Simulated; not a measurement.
# One crystal, many levels of theory: TeMoS (2H monolayer (Janus))

Which level of theory is worth its cost for the gap of TeMoS (2H monolayer (Janus))?

Program: an electronic-structure code. Level of theory: density functionals, hybrids and G0W0, plane waves, PAW. Results are calculated unless marked as measured.

Report form: the programs' logs are mostly left out.

In doubt: masses and optical values from hybrid runs of this build are listed as unsure (step 7), which bears on the screening that GW takes from such a start.

**1. The starting structure**

The cell holds 3 atoms: 1 Mo, 1 S and 1 Te. Cell: a = 3.367 Å, b = 3.367 Å, c = 30.000 Å, α = 90.0°, β = 90.0°, γ = 120.0°. Vacuum lies along c.

The structure was relaxed with PBE. The runs that relaxed it are not among those shown. Spin-orbit coupling is left out unless a step names it. The default PAW set here is soft_2. Its files were made with PBE. The Coulomb interaction is cut off across the vacuum.

**2. PBE on the 6×6×1 mesh**

Levels along a band path, at the cheap level, show where the edges lie and whether the meshes to come will hold them.

This step: DFT, PBE, plane waves, PAW.

Contents of input.yaml:

```yaml
crystal:
  lattice:
    - [3.3671754282, 0.0, 0.0]
    - [-1.6835877141, 2.9160594598, 0.0]
    - [0.0, 0.0, 30.0]
  atoms:
    - { symbol: Mo, position: [0.3333333333, 0.6666666667, 0.5072013274] }
    - { symbol: S, position: [0.6666666667, 0.3333333333, 0.5562519844] }
    - { symbol: Te, position: [0.6666666667, 0.3333333333, 0.4437480156] }
  periodic: [true, true, false]
kpoints:
  mp_grid: { grid: [6, 6, 1] }
  band_path:
    path:
      - [0, 0, 0]
      - [0.5, 0, 0]
      - [0.3333333333333, 0.3333333333333, 0]
      - [0, 0, 0]
    npoints: 10
hamiltonian:
  xc: pbe
scf:
  occupations: { method: fermi_dirac, width: 0.02 }
  n_extra_bands: 5
output:
  eigenvalues: true
  write_density: true
  write_potential: true
  elf: true
  volumetric_format: npy
```

On the command line:

```
> dft run input.yaml --threads 3 --pin off --max-ram 92160MiB --backend cuda --events-out ev --progress --plain --runs-dir out --devices 1 --max-vram 13GiB
```

It took 10 s on 1 × NVIDIA H100 80GB HBM3 (shared by 6 runs) with 3 threads of AMD EPYC 7R13 (Zen 3), shared host; peak memory 1 GiB; 11 s of CPU time.

Numbers from this step:

- filled bands: 18
- gap: 0.9996 eV
- valence top at: Γ
- conduction bottom at: K
- least direct gap: 1.401 eV
- cell height: 30.00 Å
- thickness between outer atoms: 3.375 Å
- ionisation potential (top face): 5.848 eV
- electron affinity (top face): 4.848 eV

The gap is indirect, with the least direct gap 0.40 eV higher.

**3. PBE+SOC on the 9×9×1 mesh**

The many-body steps leave out spin-orbit coupling, so its effect is taken from a two-component run, with twice the bands.

This step: DFT, PBE with spin-orbit coupling, plane waves, PAW.

Edit input.yaml of step 2 so:

```diff
@@ -11,3 +11,3 @@
 kpoints:
-  mp_grid: { grid: [6, 6, 1] }
+  mp_grid: { grid: [9, 9, 1] }
   band_path:
@@ -23,3 +23,6 @@
   occupations: { method: fermi_dirac, width: 0.02 }
-  n_extra_bands: 5
+  n_extra_bands: 10
+magnetization:
+  noncollinear: true
+  spin_orbit: true
 output:
```

Elapsed: 18 s, on 1 × NVIDIA H100 80GB HBM3 (shared by 6 runs) with 3 threads; peak memory 1.4 GiB.

This step gave:

* filled bands: 36
* gap: 0.9814 eV
* valence top at: k = (0.050, 0.000, 0.000)
* conduction bottom at: K
* least direct gap: 1.289 eV
* cell height: 30.00 Å
* thickness between outer atoms: 3.375 Å
* ionisation potential (top face): 5.843 eV
* electron affinity (top face): 4.861 eV

The gap stands −0.02 eV against PBE.

**4. HSE06 on the 6×6×1 mesh**

The screened hybrid is the usual rung above semilocal functionals: a quarter of exact exchange, cut off beyond a few ångström.

This step: DFT, HSE06, plane waves, PAW.

Contents of input.yaml:

```yaml
crystal:
  lattice:
    - [3.3671754282, 0.0, 0.0]
    - [-1.6835877141, 2.9160594598, 0.0]
    - [0.0, 0.0, 30.0]
  atoms:
    - { symbol: Mo, position: [0.3333333333, 0.6666666667, 0.5072013274] }
    - { symbol: S, position: [0.6666666667, 0.3333333333, 0.5562519844] }
    - { symbol: Te, position: [0.6666666667, 0.3333333333, 0.4437480156] }
  periodic: [true, true, false]
kpoints:
  mp_grid: { grid: [6, 6, 1] }
  band_path:
    path: [[0.0, 0.0, 0.0], [0.5, 0.0, 0.0], [0.3333333333, 0.3333333333, 0.0]]
    npoints: 1
hamiltonian:
  xc: hse06
scf:
  occupations: { method: fixed }
  n_extra_bands: 5
  convergence: { dr2_threshold: 1.0e-10 }
output:
  eigenvalues: true
```

Run time: 39 s. Hardware: 1 × NVIDIA H100 80GB HBM3 (shared by 6 runs) with 3 threads; peak memory 1.6 GiB.

Numbers from this step:

* gap: 1.459 eV
* valence top at: Γ
* conduction bottom at: K
* least direct gap: 1.837 eV
* ionisation potential (top face): 6.315 eV
* electron affinity (top face): 4.855 eV

The gap stands +0.46 eV against PBE.

**5. PBE0 on the 6×6×1 mesh**

PBE0 keeps its quarter of exact exchange at all distances, which suits crystals with ε∞ near 4 best.

This step: DFT, PBE0, plane waves, PAW.

Edit input.yaml of step 4 so:

```diff
@@ -16,3 +16,3 @@
 hamiltonian:
-  xc: hse06
+  xc: pbe0
 scf:
@@ -20,3 +20,2 @@
   n_extra_bands: 5
-  convergence: { dr2_threshold: 1.0e-10 }
 output:
```

Elapsed: 35 s, on 1 × NVIDIA H100 80GB HBM3 (shared by 6 runs) with 3 threads; peak memory 1.6 GiB; 37 s of CPU time.

This step gave:

```yaml
gap: 2.132 eV
valence_top_at: Γ
conduction_bottom_at: K
least_direct_gap: 2.497 eV
ionisation_potential_top_face: 6.677 eV
electron_affinity_top_face: 4.544 eV
```

The gap stands +1.13 eV against PBE.

**6. G0W0@PBE, 9×9×1 mesh, 771 empty bands, screening to 110 eV**

Now the one-shot GW correction: screening in the RPA, then the self-energy of the levels asked for.

This step: G0W0 on PBE, plane waves, PAW.

Edit input.yaml of step 5 so:

```diff
@@ -11,12 +11,13 @@
 kpoints:
-  mp_grid: { grid: [6, 6, 1] }
-  band_path:
-    path: [[0.0, 0.0, 0.0], [0.5, 0.0, 0.0], [0.3333333333, 0.3333333333, 0.0]]
-    npoints: 1
+  mp_grid: { grid: [9, 9, 1] }
 hamiltonian:
-  xc: pbe0
+  xc: pbe
 scf:
   occupations: { method: fixed }
-  n_extra_bands: 5
-output:
-  eigenvalues: true
+  convergence: { dr2_threshold: 1.0e-10 }
+gw:
+  n_empty_bands: 771
+  ecut_chi: 110.0
+  qp_bands: [v2, c2]
+  qp_kpoints: band_edges
+  screening: { model: contour_deformation }
```

Elapsed: 5.1 min, on 1 × NVIDIA H100 80GB HBM3 (shared by 6 runs) with 3 threads; peak memory 3.4 GiB.

This step gave:

```
bands summed                                 : 789
plane waves in the screening matrix          : 741
G0W0 gap on the mesh                         : 1.718 eV
k of the valence top                         : 0, 0, 0
k of the conduction bottom                   : 0.3333, 0.3333, 0
starting gap on the mesh                     : 0.9997 eV
least direct G0W0 gap on the computed points : 2.007 eV
```

The gap on the mesh goes from 1.00 eV to 1.72 eV, a correction of +0.72 eV. Between the two edge states, bare exchange in place of the xc potential would open the gap by 5.10 eV, and correlation takes back 4.38 eV.

**7. G0W0@HSE06, 9×9×1 mesh, 358 empty bands, screening to 66 eV**

One-shot GW remembers its start. Another functional's orbitals and levels show by how much. Bands and cutoff are not those of the step before, so part of the change comes from them.

This step: G0W0 on HSE06, plane waves, PAW.

Edit input.yaml of step 6 so:

```diff
@@ -13,9 +13,8 @@
 hamiltonian:
-  xc: pbe
+  xc: hse06
 scf:
   occupations: { method: fixed }
-  convergence: { dr2_threshold: 1.0e-10 }
 gw:
-  n_empty_bands: 771
-  ecut_chi: 110.0
+  n_empty_bands: 358
+  ecut_chi: 66.0
   qp_bands: [v2, c2]
```

Wall time 2 min (1 × NVIDIA H100 80GB HBM3 (shared by 6 runs) with 3 threads); peak memory 2.6 GiB.

Numbers from this step:

| Property | Result |
| --- | --- |
| bands summed | 376 |
| plane waves in the screening matrix | 351 |
| G0W0 gap on the mesh | 1.887 eV |
| k of the valence top | 0, 0, 0 |
| k of the conduction bottom | 0.3333, 0.3333, 0 |
| starting gap on the mesh | 1.458 eV |
| least direct G0W0 gap on the computed points | 2.210 eV |

Against the run with 9×9×1 mesh, 771 empty bands, screening to 110 eV on PBE, the gap moves by +0.17 eV, while the start moved by +0.46 eV.

**8. All levels together**

Times are wall times on 1 × NVIDIA H100 80GB HBM3 (shared by 6 runs) with 3 threads of AMD EPYC 7R13 (Zen 3), shared host, good to a factor of about two. G0W0 rows are gaps on the mesh, lowered by the amount that the mesh misses the start's edges, a rough step that assumes the same correction there, and left as they are where G0W0 moved an edge. Each GW time includes its own self-consistent start, and the row with a band path holds that path's cost.

```csv
level,mesh,"empty bands, cutoff",gap (eV),least direct gap (eV),time
PBE,6×6×1,-,1.00,1.40,10 s
PBE+SOC,9×9×1,-,0.98,1.29,18 s
HSE06,6×6×1,-,1.46,1.84,39 s
PBE0,6×6×1,-,2.13,2.50,35 s
G0W0@PBE,9×9×1,"771, 110 eV",1.72,-,5.1 min
G0W0@HSE06,9×9×1,"358, 66 eV",1.89,-,2 min
```

**9. Outcome**

```
PBE              : 1.00 eV
PBE+SOC          : 0.98 eV
HSE06            : 1.46 eV
PBE0             : 2.13 eV
G0W0@PBE         : 1.72 eV (789 bands)
G0W0@HSE06       : 1.89 eV (376 bands)
how G0W0 is read : gap on the mesh, lowered by the amount that the mesh misses the start's edges, a rough step that assumes the same correction there
known limits     : not at the basis limit; coarse mesh for a sheet; no spin-orbit coupling
```

In words: No functional comes within 0.25 eV of G0W0@PBE. Of the functionals, HSE06 lies nearest G0W0@PBE (−0.26 eV), at 0.13 times its time. The G0W0 values span 0.17 eV over their starting points, which themselves span 0.46 eV; the highest and lowest are at different counts of bands, so the spread is not like for like. PBE0 lies 0.67 eV above HSE06, from the long-range exchange that HSE06 screens away. Spin-orbit coupling changes the PBE gap by −0.02 eV; only rows marked SOC hold it. The G0W0 rows differ in bands and cutoff, so their differences hold a basis part of either sign. Bands and cutoff are finite, so the gap is not at the basis limit. The miss can reach some tenths of an eV and take either sign; the mesh is an error of its own. The mesh in the plane is coarse for a sheet; gap and any exciton binding can still move on denser ones.

[Paths, hosts, dates, memory and timing lines, banners, echoed tables and standing remarks are left out of the program output.]

[Logs are printed without paths, hosts, clocks, repeated set-up lines and the standing remarks that a program may print on its own settings, such as how far it seeks lower states.]

[Runs of the session that timed out or met a known fault of the program may be left out.]

[Cells called generated may have been cut or substituted from an entry of the Crystallography Open Database or the Materials Project.]

[Hosts, paths, dates, database ids (printed as entryN), source tags and the programs' standing remarks are cut or masked in the printed files.]
